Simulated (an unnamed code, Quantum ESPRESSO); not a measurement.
# Li(110), 5 layers, one monolayer of Cl on hollow sites: vacuum level and surface dipole, part 2 of 6

Wanted: work functions and the surface dipole of Li(110), 5 layers, one monolayer of Cl on hollow sites at several levels.

Quantum ESPRESSO 7.5; plane-wave DFT, PBE, GBRV ultrasoft pseudopotentials; geometry and cross-check by the unnamed code with PAW datasets.

So far. Step 2 (Relaxation with the unnamed code): The relaxation lowers the energy by 73 meV an atom. Held were the atoms numbered 1, 2 and 3; the forces quoted are those on the free ones.

**3. SCF with pw.x**

A dipole correction (tefield, dipfield, eamp = 0) lets each face keep its own vacuum level; its ramp sits in the vacuum at emaxpos, and symmetry is switched off.

Level of this step: plane-wave DFT, PBE, GBRV ultrasoft pseudopotentials (Quantum ESPRESSO 7.5).

File scf.in:

```
&control
  prefix = 'scf'
  outdir = './out'
  pseudo_dir = './pseudo'
  calculation = 'scf'
  tprnfor = .true.
  tefield = .true.
  dipfield = .true.
/
&system
  ibrav = 0
  nat = 6
  ntyp = 2
  ecutwfc = 40
  ecutrho = 200
  occupations = 'smearing'
  smearing = 'mv'
  degauss = 0.02
  edir = 3
  emaxpos = 0.97
  eopreg = 0.04
  eamp = 0.0
/
&electrons
  conv_thr = 1e-07
  mixing_beta = 0.4
  electron_maxstep = 120
  mixing_mode = 'local-TF'
/
ATOMIC_SPECIES
  Li  6.9400  li_pbe_v1.4.uspp.F.UPF
  Cl  35.4500  cl_pbe_v1.4.uspp.F.UPF
CELL_PARAMETERS angstrom
  2.46780266630000 -1.74500000000000 0.00000000000000
  2.46780266630000 1.74500000000000 0.00000000000000
  0.00000000000000 0.00000000000000 28.87121066540000
ATOMIC_POSITIONS crystal
  Li  0.000000000000 0.000000000000 0.287483614600
  Li  0.500000000000 0.500000000000 0.372959859300
  Li  0.000000000000 0.000000000000 0.458436103900
  Li  0.455570598614 0.455570598614 0.536430980320
  Li  0.026980371016 0.026980371016 0.610224716069
  Cl  0.410373611458 0.410373611458 0.642609748650
K_POINTS automatic
  8 8 1 0 0 0
```

Run with:

```sh
$ OMP_NUM_THREADS=1 mpirun -n 2 pw.x -nk 2 -in scf.in > scf.out
```

What it wrote:

```text
Program PWSCF v.7.5 starts
[citation notice left out]

     Parallel version (MPI & OpenMP), running on       2 processor cores
     Number of MPI processes:                 2
     Threads/MPI process:                     1

     MPI processes distributed on     1 nodes
[...]
Current dimensions of program PWSCF are:
     Max number of different atomic species (ntypx) = 10
     Max number of k-points (npk) =  40000
     Max angular momentum in pseudopotentials (lmaxx) =  4
     Presently no symmetry can be used with electric field

     K-points division:     npool     =       2
     Subspace diagonalization in iterative solution of the eigenvalue problem:
     a serial algorithm will be used

     G-vector sticks info
     --------------------
     sticks:   dense  smooth     PW     G-vecs:    dense   smooth      PW
     Sum         483     395    129                80083    57473   10565

     Using Slab Decomposition

     bravais-lattice index     =            0
     lattice parameter (alat)  =       5.7116  a.u.
     unit-cell volume          =    1678.0212 (a.u.)^3
     number of atoms/cell      =            6
     number of atomic types    =            2
     number of electrons       =        22.00
     number of Kohn-Sham states=           15
     kinetic-energy cutoff     =      40.0000  Ry
     charge density cutoff     =     200.0000  Ry
     scf convergence threshold =      1.0E-07
     mixing beta               =       0.4000
     number of iterations used =            8  local-TF  mixing
     Exchange-correlation=  SLA  PW   PBX  PBC
                           (   1   4   3   4   0   0   0)

     celldm(1)=   5.711562  celldm(2)=   0.000000  celldm(3)=   0.000000
     celldm(4)=   0.000000  celldm(5)=   0.000000  celldm(6)=   0.000000

     crystal axes: (cart. coord. in units of alat)
               a(1) = (   0.816497  -0.577350   0.000000 )
               a(2) = (   0.816497   0.577350   0.000000 )
               a(3) = (   0.000000   0.000000   9.552322 )

     reciprocal axes: (cart. coord. in units 2 pi/alat)
               b(1) = (  0.612372 -0.866025  0.000000 )
               b(2) = (  0.612372  0.866025 -0.000000 )
               b(3) = ( -0.000000  0.000000  0.104687 )

     PseudoPot. # 1 for Li read from file:
     ./pseudo/li_pbe_v1.4.uspp.F.UPF
     Pseudo is Ultrasoft, Zval =  3.0
     Generated by new atomic code, or converted to UPF format
     Using radial grid of  751 points,  5 beta functions with:
                l(1) =   0
                l(2) =   0
                l(3) =   0
                l(4) =   1
                l(5) =   1
     Q(r) pseudized with 10 coefficients,  rinner =    1.150   1.150   1.150

     PseudoPot. # 2 for Cl read from file:
     ./pseudo/cl_pbe_v1.4.uspp.F.UPF
     Pseudo is Ultrasoft + core correction, Zval =  7.0
     Generated by new atomic code, or converted to UPF format
     Using radial grid of  909 points,  6 beta functions with:
                l(1) =   0
                l(2) =   0
                l(3) =   1
                l(4) =   1
                l(5) =   2
                l(6) =   2
     Q(r) pseudized with  8 coefficients,  rinner =    1.300   1.300   1.300
                                                       1.300   1.300

     atomic species   valence    mass     pseudopotential
     Li                3.00     6.94000     Li( 1.00)
     Cl                7.00    35.45000     Cl( 1.00)

     No symmetry found

   Cartesian axes

     site n.     atom                  positions (alat units)
         1        Li     tau(   1) = (   0.0000000   0.0000000   2.7461360  )
         2        Li     tau(   2) = (   0.8164966   0.0000000   3.5626325  )
         3        Li     tau(   3) = (   0.0000000   0.0000000   4.3791291  )
         4        Li     tau(   4) = (   0.7439437   0.0000000   5.1241613  )
         5        Li     tau(   5) = (   0.0440588   0.0000000   5.8290628  )
         6        Cl     tau(   6) = (   0.6701373   0.0000000   6.1384150  )

     number of k points=    34  Marzari-Vanderbilt smearing, width (Ry)=  0.0200
                       cart. coord. in units 2pi/alat
        k(    1) = (   0.0000000   0.0000000   0.0000000), wk =   0.0312500
        k(    2) = (   0.0765466   0.1082532   0.0000000), wk =   0.0625000
        k(    3) = (   0.1530931   0.2165064   0.0000000), wk =   0.0625000
        k(    4) = (   0.2296397   0.3247595   0.0000000), wk =   0.0625000
        k(    5) = (  -0.3061862  -0.4330127   0.0000000), wk =   0.0312500
        k(    6) = (   0.0765466  -0.1082532   0.0000000), wk =   0.0625000
        k(    7) = (   0.1530931   0.0000000   0.0000000), wk =   0.0625000
        k(    8) = (   0.2296397   0.1082532   0.0000000), wk =   0.0625000
        k(    9) = (   0.3061862   0.2165064   0.0000000), wk =   0.0625000
        k(   10) = (  -0.2296397  -0.5412659   0.0000000), wk =   0.0625000
[...]
k(   34) = (  -0.6123724   0.0000000   0.0000000), wk =   0.0312500

     Dense  grid:    80083 G-vectors     FFT dimensions: (  25,  25, 250)

     Smooth grid:    57473 G-vectors     FFT dimensions: (  24,  24, 225)

     Initial potential from superposition of free atoms

     starting charge      19.7463, renormalised to      22.0000

     negative rho (up, down):  1.674E-02 0.000E+00

     Adding external electric field

     Computed dipole along edir(3) :
        Dipole               -8.2601 Ry au,        -20.9952 Debye
        Dipole field         -0.0619 Ry au,

        Potential amp.        6.4798 Ry
        Total length         52.3763 bohr

     Starting wfcs are   29 randomized atomic wfcs

     Self-consistent Calculation

     iteration #  1     ecut=    40.00 Ry     beta= 0.40
     Davidson diagonalization with overlap
     ethr =  1.00E-02,  avg # of iterations = 16.1

     negative rho (up, down):  3.640E-01 0.000E+00

     Adding external electric field

     Computed dipole along edir(3) :
        Dipole                6.0958 Ry au,         15.4941 Debye
        Dipole field          0.0457 Ry au,

        Potential amp.       -4.7820 Ry
        Total length         52.3763 bohr

     total energy              =     -81.75993927 Ry
     estimated scf accuracy    <    1116.66523073 Ry

[...]
Dipole               -0.5102 Ry au,         -1.2969 Debye
[...]
total energy              =    -105.65789253 Ry
     estimated scf accuracy    <       8.16955118 Ry

     iteration # 12     ecut=    40.00 Ry     beta= 0.40
[...]
negative rho (up, down):  9.186E-02 0.000E+00

[...]
Dipole               -0.4755 Ry au,         -1.2085 Debye
[...]
total energy              =    -106.50035261 Ry
     estimated scf accuracy    <       7.19460736 Ry

[... 34 further iterations ...]
     iteration # 47     ecut=    40.00 Ry     beta= 0.40
[...]
negative rho (up, down):  1.955E-02 0.000E+00

[...]
Dipole               -0.2414 Ry au,         -0.6136 Debye
[...]
total energy              =    -105.78355655 Ry
     estimated scf accuracy    <       0.00030380 Ry

     iteration # 48     ecut=    40.00 Ry     beta= 0.40
[...]
negative rho (up, down):  1.574E-02 0.000E+00

[...]
Dipole               -0.2561 Ry au,         -0.6510 Debye
[...]
total energy              =    -105.78349027 Ry
     estimated scf accuracy    <       0.00020267 Ry

     iteration # 49     ecut=    40.00 Ry     beta= 0.40
[...]
negative rho (up, down):  1.555E-02 0.000E+00

[...]
Dipole               -0.2549 Ry au,         -0.6480 Debye
[...]
total energy              =    -105.78351813 Ry
     estimated scf accuracy    <       0.00040978 Ry

     iteration # 50     ecut=    40.00 Ry     beta= 0.40
[...]
negative rho (up, down):  1.542E-02 0.000E+00

[...]
Dipole               -0.2552 Ry au,         -0.6487 Debye
[...]
total energy              =    -105.78351638 Ry
     estimated scf accuracy    <       0.00023857 Ry

     iteration # 51     ecut=    40.00 Ry     beta= 0.40
[...]
negative rho (up, down):  1.520E-02 0.000E+00

[...]
Dipole               -0.2604 Ry au,         -0.6618 Debye
[...]
total energy              =    -105.78350578 Ry
     estimated scf accuracy    <       0.00019386 Ry

     iteration # 52     ecut=    40.00 Ry     beta= 0.40
[...]
negative rho (up, down):  1.475E-02 0.000E+00

[...]
Dipole               -0.2620 Ry au,         -0.6660 Debye
[...]
total energy              =    -105.78350315 Ry
     estimated scf accuracy    <       0.00004401 Ry

     iteration # 53     ecut=    40.00 Ry     beta= 0.40
[...]
negative rho (up, down):  1.474E-02 0.000E+00

[...]
Dipole               -0.2605 Ry au,         -0.6621 Debye
[...]
total energy              =    -105.78350492 Ry
     estimated scf accuracy    <       0.00000254 Ry

     iteration # 54     ecut=    40.00 Ry     beta= 0.40
[...]
negative rho (up, down):  1.464E-02 0.000E+00

[...]
Dipole               -0.2601 Ry au,         -0.6610 Debye
[...]
total energy              =    -105.78350518 Ry
     estimated scf accuracy    <       0.00000095 Ry

     iteration # 55     ecut=    40.00 Ry     beta= 0.40
[...]
negative rho (up, down):  1.463E-02 0.000E+00

[...]
Dipole               -0.2599 Ry au,         -0.6606 Debye
[...]
total energy              =    -105.78350533 Ry
     estimated scf accuracy    <       0.00000035 Ry

     iteration # 56     ecut=    40.00 Ry     beta= 0.40
[...]
negative rho (up, down):  1.463E-02 0.000E+00

[...]
Dipole               -0.2594 Ry au,         -0.6592 Debye
[...]
End of self-consistent calculation

          k = 0.0000 0.0000 0.0000 (  7183 PWs)   bands (ev):

   -48.7999 -48.3950 -48.3603 -48.2593 -46.6459 -17.2214  -6.0855  -5.0538
    -4.4059  -3.2968  -3.2836  -2.1946  -1.9528  -0.9543   1.1993

          k = 0.0765 0.1083 0.0000 (  7203 PWs)   bands (ev):

   -48.7988 -48.3937 -48.3591 -48.2582 -46.6439 -17.1203  -5.9590  -4.8430
    -4.2100  -3.7588  -3.0836  -2.5139  -1.7179  -0.7115   1.4603

          k = 0.1531 0.2165 0.0000 (  7168 PWs)   bands (ev):

   -48.7960 -48.3907 -48.3562 -48.2555 -46.6391 -16.8582  -5.6679  -5.0316
    -4.2026  -3.5909  -2.7922  -2.4917  -1.0770   0.0133   2.1041

          k = 0.2296 0.3248 0.0000 (  7161 PWs)   bands (ev):

   -48.7932 -48.3876 -48.3534 -48.2529 -46.6343 -16.5640  -6.3389  -5.1430
    -3.1585  -2.9364  -2.6355  -1.6839  -0.5984   1.1629   1.6032

          k =-0.3062-0.4330 0.0000 (  7150 PWs)   bands (ev):

   -48.7920 -48.3864 -48.3522 -48.2518 -46.6323 -16.4304  -6.7898  -4.9647
    -2.9872  -1.8975  -1.7103  -1.6217  -1.4776   1.3734   1.5247

          k = 0.0765-0.1083 0.0000 (  7203 PWs)   bands (ev):

   -48.7988 -48.3937 -48.3591 -48.2582 -46.6439 -17.1203  -5.9590  -4.8430
    -4.2100  -3.7588  -3.0836  -2.5139  -1.7179  -0.7115   1.4603

[...]
the Fermi energy is    -1.7356 ev

!    total energy              =    -105.78350548 Ry
     estimated scf accuracy    <       0.00000004 Ry
     smearing contrib. (-TS)   =      -0.00097916 Ry
     internal energy E=F+TS    =    -105.78252632 Ry

     The total energy is F=E-TS. E is the sum of the following terms:
     one-electron contribution =    -632.59826710 Ry
     hartree contribution      =     310.75190115 Ry
     xc contribution           =     -26.53429131 Ry
     ewald contribution        =     242.59762723 Ry
     electric field correction =       0.00050372 Ry

     convergence has been achieved in  56 iterations

     negative rho (up, down):  1.463E-02 0.000E+00

     Forces acting on atoms (cartesian axes, Ry/au):

     atom    1 type  1   force =    -0.00000006    0.00000046    0.00381739
     atom    2 type  1   force =     0.00005359   -0.00000193   -0.00223958
     atom    3 type  1   force =    -0.00005624    0.00000041   -0.00149585
     atom    4 type  1   force =    -0.00010574   -0.00000217    0.00022544
     atom    5 type  1   force =     0.00033899   -0.00000046    0.00030479
     atom    6 type  2   force =    -0.00023054    0.00000368   -0.00061219

     Total force =     0.004747     Total SCF correction =     0.000435

[...]
=------------------------------------------------------------------------------=
   JOB DONE.
=------------------------------------------------------------------------------=
[key lines of the parts left out:]
Dipole field         -0.0019 Ry au,
```

Hardware: 2 MPI ranks of Intel Xeon 6975P-C (Granite Rapids), shared host.

Numbers from this step:

- free energy: -1439.2579 eV
- Fermi energy: -1.736 eV
- dipole along the normal: -0.1372 e·Å

The run needed 56 iterations to bring the estimated error under 1e-07 Ry; the largest force on any atom, held or free, is 0.10 eV/Å.

**4. Potential by pp.x**

plot_num = 11 writes the bare and Hartree potential. It leaves out exchange and correlation, which fade slowly, so it flattens close to the surface.

File pot.in:

```
&inputpp
  prefix = 'scf'
  outdir = './out'
  filplot = 'pot.dat'
  plot_num = 11
/
```

Run with:

```sh
$ OMP_NUM_THREADS=1 mpirun -n 2 pp.x -in pot.in > pot.out
```

What it wrote:

```text
[banner, memory and clock lines left out]
Program POST-PROC v.7.5 starts

          URL

     ./out/scf.save/

     IMPORTANT: XC functional enforced from input :
     Exchange-correlation= PBE
                           (   1   4   3   4   0   0   0)
     Any further DFT definition will be discarded
     Please, verify this is what you really want

     negative rho (up, down):  1.463E-02 0.000E+00

     Adding external electric field

     Computed dipole along edir(3) :
        Dipole               -0.2594 Ry au,         -0.6592 Debye
        Dipole field         -0.0019 Ry au,

        Potential amp.        0.2035 Ry
        Total length         52.3763 bohr

     Calling punch_plot, plot_num =  11

     Adding external electric field

     Computed dipole along edir(3) :
        Dipole               -0.2594 Ry au,         -0.6592 Debye
        Dipole field         -0.0019 Ry au,

        Potential amp.        0.2035 Ry
        Total length         52.3763 bohr

     Writing data to file  pot.dat
     Message from routine chdens:
     namelist plot not found or invalid, exiting
```

Numbers from this step:

* work function of the upper face: 6.120 eV
* slope of the potential above: 5.03e-6 eV/Å
* upper vacuum line continued to the top atoms, over the Fermi level: 6.120 eV
* work function of the lower face: 3.236 eV
* slope of the potential below: -8.57e-4 eV/Å
* lower vacuum line continued to the bottom atoms, over the Fermi level: 3.231 eV

The potential energy, planar mean oscillates, so the rows of the table below give means over windows of 1 Å about each position, cut where the curve ends. Its maxima inside the range that stand out by 2 % of the span (Å: eV): 9.5: 1.84, 12.0: 1.91, 14.4: 1.54, 16.6: 0.639, 27.8: 6.12. Its minima: 8.2: -2.74, 10.7: -2.44, 13.3: -2.38, 15.6: -2.40, 18.5: -15.5.

Electrostatic potential energy of an electron, with the sawtooth; zero at the Fermi level. Potential energy, planar mean against z; means over each step:

| z (Å) | potential energy, planar mean (eV) |
| --- | --- |
| 0 | 3.45 |
| 1 | 3.24 |
| 2 | 3.24 |
| 3 | 3.24 |
| 4 | 3.23 |
| 5 | 3.20 |
| 6 | 2.99 |
| 7 | 1.80 |
| 8 | -1.81 |
| 9 | 0.167 |
| 10 | 0.439 |
| 11 | -1.53 |
| 12 | 1.49 |
| 13 | -1.48 |
| 14 | 0.348 |
| 15 | -0.514 |
| 16 | -1.09 |
| 17 | -0.178 |
| 18 | -7.26 |
| 19 | -5.49 |
| 20 | 5.55 |
| 21 | 6.10 |
| 22 | 6.12 |
| 23 | 6.12 |
| 24 | 6.12 |
| 25 | 6.12 |
| 26 | 6.12 |
| 27 | 6.12 |
| 28 | 5.81 |

Electrostatic potential energy in the ca plane at fractional y = 0.456, with atoms of Li and Cl within 0.2 Å of it. With pseudopotentials it is smooth inside the atoms' cores, unlike the true potential.

Values in eV, 5 rows by 16 columns, each cell a mean:
```
  0   1   2   1   2   1   1   2   3   5   6   6   6   6   6   6
-10  -5   2   2   0  -8  -1   1  -9   1   6   6   6   6   6   6
-13  -8   2   2  -2 -15  -4  -3 -23  -8   6   6   6   6   6   6
 -4  -2   2   2   0 -10  -1  -2 -21  -6   6   6   6   6   6   6
  1   2   2   1   2   0   1   2  -3   3   6   6   6   6   6   6
```
Columns run along c (16.0 Å, from fractional 0.35 to 0.90 of the cell; values clipped at the 3rd and 97th percentile), rows up along a (3.0 Å). Atoms in or near the plane, at fractional coordinates: Li at (0.37, 0.50), Li at (0.54, 0.46), Cl at (0.64, 0.41).

The vacuum is flat to 0.9 meV/Å, so its level is well defined. Inside the slab the curve depends on the local part of the pseudopotentials; only the vacuum level has a meaning of its own.

**5. Macroscopic average**

A running mean over one period damps the atomic wiggles and leaves the mean of this pseudopotential's potential.

File avg.in:

```
1
pot.dat
1.0
468
3
4.6634711690
```

Run with:

```sh
$ OMP_NUM_THREADS=1 average.x < avg.in > avg.out
```

What it wrote:

```text
[banner, memory and clock lines left out]
Program AVERAGE v.7.5 starts

          URL

     Reading header from file  pot.dat
     Reading data from file  pot.dat
     Output written to file avg.dat

[...]
```

Read from the output:

```
average.x's running mean inside the slab, on the run's own zero                  : -1.875 eV
mean potential by an exact Fourier window inside the slab, on the run's own zero : -1.874 eV
```

The potential energy (planar mean) oscillates, so the rows of the table below give means over windows of 2.44 Å about each position, cut where the curve ends. Its maxima inside the range that stand out by 2 % of the span (Å: eV): 9.5: 1.85, 12.0: 1.90, 14.4: 1.55, 16.7: 0.644, 27.9: 6.13. Its minima: 8.2: -2.74, 10.7: -2.44, 13.3: -2.39, 15.5: -2.40, 18.5: -15.7.

Electrostatic potential energy of an electron, with the sawtooth; zero at the Fermi level; window 2.4678 Å. Table of potential energy by z; means over each step:

```
z (Å)  planar mean (eV)  running mean (eV)
 1.22              3.28               3.48
 3.66              3.23               3.22
 6.10              2.72               2.37
 8.54            -0.434             -0.263
10.98            -0.180             -0.156
13.42            -0.231             -0.274
15.86            -0.629             -0.735
18.30             -5.37              -4.01
20.74              5.90               4.85
23.18              6.12               6.12
25.62              6.12               6.12
28.06              5.71               5.45
```

Where the running mean is not flat inside, average.x's window, rounded to the grid, doesn't match the spacings there.

(Continued in part 3 of 6.)

[Logs are printed without paths, hosts, clocks, repeated set-up lines and the standing remarks that a program may print on its own settings, such as how far it seeks lower states.]

[Hosts, paths, dates, database ids (printed as entryN), source tags and the programs' standing remarks are cut or masked in the printed files.]

[Maps of the electrostatic potential energy from the unnamed code leave out the sawtooth potential of an applied field or a dipole correction, so their vacuum need not be flat; planar profiles and work functions include it.]
